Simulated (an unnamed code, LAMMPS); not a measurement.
# Molecular dynamics of glassy 69SiO2-26B2O3-2CaO-2MgO (mol %) (146 atoms), part 3 of 3

How do the atoms of glassy 69SiO2-26B2O3-2CaO-2MgO (mol %) (146 atoms) move, and what local order do they keep?

unnamed code; Kohn-Sham DFT, LDA, PAW (set soft_2), plane waves.

The cell: 29 Si, 22 B, 1 Ca, 1 Mg and 93 O. The quench rate of 50 K/ps is many orders above laboratory rates. The network of bonds at the start is that of the classical potential that made the cell. The Brillouin zone is sampled at Γ only, in a cell whose shortest periodic width is 12 Å.

So far, density (g/cm³): step 5 (distances and neighbours late in the run) 2.50.

### 6. Single point at the last frame

The last frame is solved again with fuller output, to read the electronic structure of a thermally displaced geometry.

File input.yaml:

```yaml
crystal:
  lattice:
    - [12.00998, 0.0, 0.0]
    - [0.0, 12.00998, 0.0]
    - [0.0, 0.0, 12.00998]
  atoms:
    - { symbol: Si, position: [0.92641, 0.51782, 0.34424] }
    - { symbol: Si, position: [0.97208, 0.19365, 0.9826] }
    - { symbol: Si, position: [0.83848, 0.02131, 0.82993] }
    - { symbol: Si, position: [0.32942, 0.69847, 0.94656] }
    - { symbol: Si, position: [0.61031, 0.05752, 0.15621] }
    - { symbol: Si, position: [0.59954, 0.23895, 0.48685] }
    - { symbol: Si, position: [0.15092, 0.56451, 0.06121] }
    - { symbol: Si, position: [0.66428, 0.05748, 0.66533] }
    - { symbol: Si, position: [0.3609, 0.31173, 0.0074] }
    - { symbol: Si, position: [0.11947, 0.20811, 0.70619] }
    - { symbol: Si, position: [0.76558, 0.69961, 0.75352] }
    - { symbol: Si, position: [0.69224, 0.69192, 0.08398] }
    - { symbol: Si, position: [0.18657, 0.17199, 0.4921] }
    - { symbol: Si, position: [0.68557, 0.37458, 0.77075] }
    - { symbol: Si, position: [0.12531, 0.75509, 0.19475] }
    - { symbol: Si, position: [0.45344, 0.29546, 0.7748] }
    - { symbol: Si, position: [0.93881, 0.17535, 0.45072] }
    - { symbol: Si, position: [0.37259, 0.11422, 0.13955] }
    - { symbol: Si, position: [0.5478, 0.75529, 0.89194] }
    - { symbol: Si, position: [0.44877, 0.91027, 0.66599] }
    - { symbol: Si, position: [0.11806, 0.69003, 0.60647] }
    - { symbol: Si, position: [0.36101, 0.07475, 0.81486] }
    - { symbol: Si, position: [0.78679, 0.72138, 0.29329] }
    - { symbol: Si, position: [0.42464, 0.54907, 0.39081] }
    - { symbol: Si, position: [0.92668, 0.12276, 0.22335] }
    - { symbol: Si, position: [0.36403, 0.85932, 0.14262] }
    - { symbol: Si, position: [0.05524, 0.97001, 0.70395] }
    - { symbol: Si, position: [0.9106, 0.32381, 0.6494] }
    - { symbol: Si, position: [0.75807, 0.447, 0.02545] }
    - { symbol: B, position: [0.21118, 0.24183, 0.27152] }
    - { symbol: B, position: [0.10601, 0.4121, 0.21868] }
    - { symbol: B, position: [0.90178, 0.79085, 0.59973] }
    [... 108 atom lines left out ...]
    - { symbol: O, position: [0.81222, 0.91622, 0.9105] }
    - { symbol: O, position: [0.38449, 0.40639, 0.10159] }
    - { symbol: O, position: [0.58839, 0.28072, 0.77721] }
    - { symbol: O, position: [0.43642, 0.46994, 0.28411] }
    - { symbol: O, position: [0.17608, 0.25901, 0.81577] }
    - { symbol: O, position: [0.03839, 0.0495, 0.23068] }
kpoints:
  mp_grid: { grid: [1, 1, 1] }
hamiltonian:
  xc: lda
scf:
  occupations: { method: fixed }
output:
  forces: true
  stress: true
  populations: intrinsic
  dos:
    method: { smearing: { sigma: 0.1 } }
    de: 0.1
    projected: { site_lists: { B: [B], Ca: [Ca], Mg: [Mg], O: [O], Si: [Si] } }
  eigenvalues: true
  write_density: true
  write_potential: true
  volumetric_format: npy
```

Command:

```sh
> dft run input.yaml --threads 4 --pin off --max-ram 8192MiB --backend cpu --events-out ev --progress --plain --runs-dir out
```

Numbers of over 12 decimals in the logs are rounded to 6 here.

What it wrote:

```text
[...]
Crystal: 146 atoms, lattice volume = 1732.315 Å³
Basis set: ecut = 420 eV, 33833 PW (Γ)
Bands: 526, of which v1, the nominal top of the filled ones, is band 380 counted from 1 (379 counted from 0)
Symmetry: 1 space group operations
[...]
k-points: 1
[...]
SCF iter   1: F=—  HF=-76401.015989 eV  |F-HF|=—  |Δ(HF+E_count)|=         —  Δρ=1.37e-2  dr2=2.91e0  ethr=1.77e-3  ⟨swp⟩=5.0  Hψ=2000  notcnv=0  defer=144
[...]
SCF iter  10: F=-76400.139207 eV  HF=-76400.139207 eV  |F-HF|=1.23e-8  |Δ(HF+E_count)|=   3.56e-8  Δρ=1.59e-6  dr2=4.75e-8  ethr=1.32e-11  ⟨swp⟩=24.0  Hψ=5440  notcnv=0
SCF 1 converged in 10 iterations: F = -76400.139207 eV  dr2 = 4.75e-8
[...]
SCF converged after 10 iterations
Free energy (F): -76400.139207 eV
[...]
Internal energy: -76400.139207 eV  (E = F + TS)
E sigma→0 (E₀):  -76400.139207 eV
Fermi energy:    3.187067 eV
[...]
--- Forces (eV/Å), atoms counted from 1 ---
  atom   1  Si     1.25323113    -0.04596314    -0.57194002
  atom   2  Si    -1.81231832    -0.68610372    -0.13575316
  atom   3  Si     1.24455617     0.73441788     0.47316950
  atom   4  Si    -0.86323443    -0.61965720    -0.05715235
  atom   5  Si     1.20384701    -0.72363896     0.45335643
  atom   6  Si    -0.45034987     1.55884844    -0.69728262
  atom   7  Si     0.26110146    -0.45957623    -3.20664865
  atom   8  Si    -0.90195910     0.32216325    -1.05645581
  atom   9  Si     1.13397679    -0.45301387     0.75903025
  atom  10  Si    -0.01735635     2.78018373     1.95733109
  atom  11  Si     0.83118252     0.88016802     0.44235769
  atom  12  Si     1.44665031    -0.72462027    -2.59662335
  atom  13  Si    -0.25515363    -0.03380602     0.60028714
  atom  14  Si    -1.01050108    -0.00240438     3.46674517
[...]
atom 145  O     -0.43014880    -1.12320965     0.24938406
  atom 146  O      0.51937821    -0.76547767     0.25444329
  max |Σ_I F_I| component: 3.77e-4 eV/Å
--- Stress (GPa, compression-positive) ---
        0.934307      -0.655816       0.811321
       -0.655816       0.124703       0.038129
        0.811321       0.038129       0.710703
  P = ⅓ Tr σ = 0.5899 GPa (5.899 kbar)
--- Band table (eV) ---
[...]
--- intrinsic populations: 146 sites ---
  site symbol       q [e]
     0     Si      2.2656
     1     Si      2.2738
     2     Si      2.2666
[...]
145      O      6.6497
  spilling = 0.000000 (of n_electrons = 760.000000)
```

The job ended after 39 s (4 threads of Arm Neoverse V2, shared host; peak memory 2.5 GiB; 2.5 min of CPU time).

The run gave:

| Item | Value |
| --- | --- |
| free energy | -76400.1392 eV |
| free energy per atom | -523.2886 eV/atom |
| SCF cycles | 10 |
| pressure | 0.5899 GPa |
| r.m.s. force component | 0.8836 eV/Å |
| longest force | 3.611 eV/Å |
| Fermi energy | 3.187 eV |
| gap (highest filled to lowest empty level) | 4.021 eV |

Neighbours are counted within 2.12 Å (O-Si), 1.83 Å (O-B), 2.83 Å (O-Ca), 2.73 Å (O-Mg), the cutoffs taken from the dynamics.

Length of the force by element and coordination:

| element | coordination | atoms | mean length of the force (eV/Å) | spread | least | most |
| --- | --- | --- | --- | --- | --- | --- |
| B | all | 22 | 1.53 | 0.691 | 0.350 | 3.49 |
| B | 3 | 19 | 1.51 | 0.725 | 0.350 | 3.49 |
| B | 4 | 3 | 1.64 | 0.397 | 1.09 | 2.00 |
| Ca | all | 1 | 0.434 | 0 | 0.434 | 0.434 |
| Mg | all | 1 | 1.07 | 0 | 1.07 | 1.07 |
| O | all | 93 | 1.18 | 0.614 | 0.217 | 3.18 |
| O | 2 | 83 | 1.21 | 0.628 | 0.217 | 3.18 |
| O | 3 | 10 | 0.918 | 0.384 | 0.487 | 1.92 |
| Si | all | 29 | 1.77 | 0.890 | 0.577 | 3.61 |

Intrinsic-atomic-orbital charges by element and coordination:

| element | coordination | atoms | mean charge (e) | spread | least | most |
| --- | --- | --- | --- | --- | --- | --- |
| B | all | 22 | 0.587 | 0.033 | 0.514 | 0.632 |
| B | 3 | 19 | 0.597 | 0.0208 | 0.548 | 0.632 |
| B | 4 | 3 | 0.520 | 0.0054 | 0.514 | 0.527 |
| Ca | all | 1 | 1.81 | 0 | 1.81 | 1.81 |
| Mg | all | 1 | 1.67 | 0 | 1.67 | 1.67 |
| O | all | 93 | -0.712 | 0.141 | -1.17 | -0.394 |
| O | 2 | 83 | -0.709 | 0.143 | -1.17 | -0.394 |
| O | 3 | 10 | -0.736 | 0.123 | -0.903 | -0.548 |
| Si | all | 29 | 1.72 | 0.022 | 1.66 | 1.75 |

Density of states as counts of states in windows of 1 eV (from the Fermi level), total and the larger projections:

| from (eV) | to (eV) | total | O p | B p | Si p | O s |
| --- | --- | --- | --- | --- | --- | --- |
| -18 | -17 | 21.9 | 0.3 | 1.6 | 2.9 | 16.5 |
| -17 | -16 | 6.1 | 0.2 | 0.2 | 0.7 | 4.5 |
| -16 | -11 | 0.0 | 0.0 | 0.0 | 0.0 | 0.0 |
| -11 | -10 | 12.8 | 8.7 | 0.5 | 0.2 | 0.3 |
| -10 | -9 | 27.0 | 18.7 | 1.2 | 1.0 | 0.9 |
| -9 | -8 | 34.5 | 24.2 | 2.6 | 2.2 | 1.1 |
| -8 | -7 | 42.7 | 30.7 | 4.4 | 4.5 | 0.8 |
| -7 | -6 | 51.7 | 38.3 | 4.4 | 6.7 | 0.9 |
| -6 | -5 | 40.6 | 30.3 | 4.8 | 3.2 | 1.3 |
| -5 | -4 | 58.4 | 47.3 | 4.0 | 3.1 | 2.7 |
| -4 | -3 | 85.1 | 75.5 | 1.7 | 3.1 | 2.8 |
| -3 | -2 | 101.2 | 94.5 | 1.0 | 2.0 | 1.8 |
| -2 | -1 | 82.5 | 78.9 | 0.5 | 1.1 | 0.9 |
| -1 | 0 | 20.9 | 20.0 | 0.1 | 0.3 | 0.2 |
| 0 | 1 | 0.8 | 0.8 | 0.0 | 0.0 | 0.0 |
| 1 | 3 | 0.0 | 0.0 | 0.0 | 0.0 | 0.0 |
| 3 | 4 | 0.9 | 0.0 | 0.0 | 0.0 | 0.2 |
| 4 | 5 | 7.1 | 1.0 | 2.4 | 0.4 | 0.5 |

With fixed occupations the program's Fermi level is the highest filled level; weight inside the gap is the broadening of levels at its edges.

Between -26 and -18 eV lie 164 more states.

The levels nearest the highest filled one (over half full), pooled over k-points and spins:

| level less the highest filled one (eV) | occupation |
| --- | --- |
| -0.774 | 2 |
| -0.749 | 2 |
| -0.695 | 2 |
| -0.394 | 2 |
| -0.362 | 2 |
| 0 | 2 |
| 4.02 | 0 |
| 4.41 | 0 |
| 4.59 | 0 |
| 4.87 | 0 |
| 5.15 | 0 |
| 5.29 | 0 |

Electrostatic potential energy in the ab plane at fractional z = 0.339, with atoms of Si and B and Ca and O within 0.2 Å of it. With pseudopotentials it is smooth inside the atoms' cores, unlike the true potential.

Values in eV, 13 rows by 16 columns, each cell a mean:
```
 -7 -10   8  10  10   9   9   7   4   4   6  -5 -13   4   9   6
  3   0   9  10  10  10   9   5 -18 -26  -3   5   3   2  10   9
 10   9   9   8   9  10   9   4 -19 -27  -4   4  -2   0   9  10
 10   6  -6  -3   4   9   9   7   5   3   5  -2 -28 -14   6  10
  9   3 -15 -11  -1  -1   4   4   3   7   7   4  -3   0  -2   7
  4   9   8   7   7   2 -18 -15   4   8   8   8   8   2 -20 -18
  2   8   9   9   8   5  -9  -9   6   9   9   9  -6 -18 -29 -27
  7   8   8   8   9   9   6   6   9  10  10   9  -7 -13   3   3
 10   9   8   7   8   9   9   9  10  10  10  10  10  10  10  10
  9   9   5 -12   0   9   9   9   9   9  10  10  10  10  -3  -8
  8   9   6   1   6   9   7   0  -8 -14   9  10  10   8 -13 -19
  8   9   9   8   9   8  -4 -29 -24   0   9  10   9   8   5   5
  7   8   9   9   9   7  -6  -4  -2   7   9   6   4   8   8   7
```
Columns run along a (12.0 Å; values clipped at the 3rd and 97th percentile), rows up along b (12.0 Å). Atoms in or near the plane, at fractional coordinates: Si at (0.93, 0.52), B at (0.48, 0.10), Ca at (0.57, 0.84), O at (0.94, 0.21).

Valence density in the ab plane at fractional z = 0.339, with atoms of Si and B and Ca and O within 0.2 Å of it. It is the smooth field of the valence electrons, not physical close to the nuclei.

Ten steps, logarithmic in the rise over the least value, from '0' (0.0 e/Å³) to '9' (6.0 e/Å³), each cell a mean:
```
4665310000011221100112356654211012
5787420000000011112332345554321013
4665310000000011247875323345542112
2332100000000112369997312346653101
0111110000000011368986322345542100
0012332210000000134553233444431100
0124665432211000112211245543332210
0136887544443211234322234543445431
1135776545665322355532122333456642
1112333234555433344421001112356543
2110000012333444332210000112344433
3210000000123566531000001246654224
5421000000013567531000002479975345
4431000000002355421000002479964334
3221000000000122110000111245542122
1100011111000000000001111111111011
1000123443100000000011111100012222
3100136775310000012221110000135775
4210136775310001235653100000147998
4210123443211112357875200000136887
2110011111112344467764200000124554
1110000000135666455432100001112222
1211000000146776543211111222221111
2332100000124554321111234443221111
```
Columns run along a (12.0 Å), rows up along b (12.0 Å). Atoms in or near the plane, at fractional coordinates: Si at (0.93, 0.52), B at (0.48, 0.10), Ca at (0.57, 0.84), O at (0.94, 0.21).

Mean intrinsic-atomic-orbital charges: B +0.59, Ca +1.81, Mg +1.67, O -0.71, Si +1.72 e. The largest share in the top eV of filled states is O p (97 % of the projected weight), and in the lowest eV of empty states B p (36 % of the projected weight).

Local excerpt of 10 atoms (numbers count through the whole input) about O112, which has 3 bonded neighbours where the commonest count for O is 2; x, y, z are measured from there.

| atom | x | y | z | distance (Å) | bonds | intrinsic-atomic-orbital charge (e) | Fx | Fy | Fz (eV/Å) |
| --- | --- | --- | --- | --- | --- | --- | --- | --- | --- |
| O112 | 0.00 | 0.00 | 0.00 | 0.00 | 3 | -0.90 | 0.80 | 0.44 | -0.08 |
| Si19 | -1.03 | 0.69 | 1.10 | 1.66 | 4 | 1.68 | -0.29 | -0.99 | 0.73 |
| Si11 | 1.59 | 0.02 | -0.56 | 1.68 | 4 | 1.72 | 0.83 | 0.88 | 0.44 |
| Mg53 | -1.34 | -0.87 | -1.39 | 2.12 | 5 | 1.67 | -0.43 | 0.74 | 0.65 |
| O89 | -2.31 | -0.37 | 0.88 | 2.50 | 3 | -0.89 | 0.52 | 0.50 | -0.81 |
| O107 | -1.75 | 1.08 | -1.47 | 2.53 | 2 | -1.07 | -0.27 | -1.47 | -0.21 |
| O129 | 1.82 | -1.41 | -1.10 | 2.56 | 2 | -0.70 | 0.12 | -1.21 | -1.17 |
| O54 | 2.51 | 0.33 | 0.74 | 2.63 | 2 | -0.62 | -0.24 | -0.79 | -1.60 |
| O105 | -1.15 | 2.28 | 0.91 | 2.71 | 2 | -0.63 | -0.14 | -0.26 | 0.45 |
| O76 | -0.56 | 0.51 | 2.65 | 2.75 | 2 | -0.85 | -0.14 | 0.01 | -1.01 |

The column of bonds counts only the pairs O-Si within 2.12 Å, O-B within 1.83 Å, O-Ca within 2.83 Å, O-Mg within 2.73 Å; other neighbours, such as metal atoms beside each other in a compound, aren't counted, and periodic images can show an atom twice.

### 7. Results

| Quantity | Value |
| --- | --- |
| mean temperature, second half | 354.3 K |
| temperature swing, second half | 43.37 K |
| free energy per atom | -523.2886 eV/atom |
| pressure | 0.5899 GPa |
| r.m.s. force component | 0.8836 eV/Å |
| gap (highest filled to lowest empty level) | 4.021 eV |
| wall time of the 3 DFT runs | 32 min |

Over the second half of 130 fs the temperature averages 354 K, falling from about 412 to 305 K (means over the first and last quarter of that half). The mean temperature of 354 K lies well off the 300 K of the input, so the thermostat hasn't yet brought the run to equilibrium. The count of bonds goes from 196 in the first frame to 196 in the last, by one set of cutoffs: 2 pairs passed out of them and 2 came within. The run spans 0.13 ps, too short for its means to be equilibrium values. With the cutoffs above, 86 % of B atoms have 3, all Ca atoms have 6, all Mg atoms have 5 and 89 % of O atoms have 2 bonded neighbours. 97 % of the oxygens bridge two formers (Si and B) and 2 % are non-bridging; 1 % join three.

The highest filled and lowest empty levels differ by 4.02 eV (at Γ alone); a local or semilocal functional tends to put such gaps too low. In a disordered cell it changes from sample to sample, and tail or defect levels can set it.

Caveats: The starting topology of bonds comes from the classical model; in DFT 2 of its 196 bonded pairs passed out of the cutoffs and 2 came within them. The pressure of a single frame lacks the kinetic term, about 0.41 GPa here.

[Logs are printed without paths, hosts, clocks, repeated set-up lines and the standing remarks that a program may print on its own settings, such as how far it seeks lower states.]

[Hosts, paths, dates, database ids (printed as entryN), source tags and the programs' standing remarks are cut or masked in the printed files.]
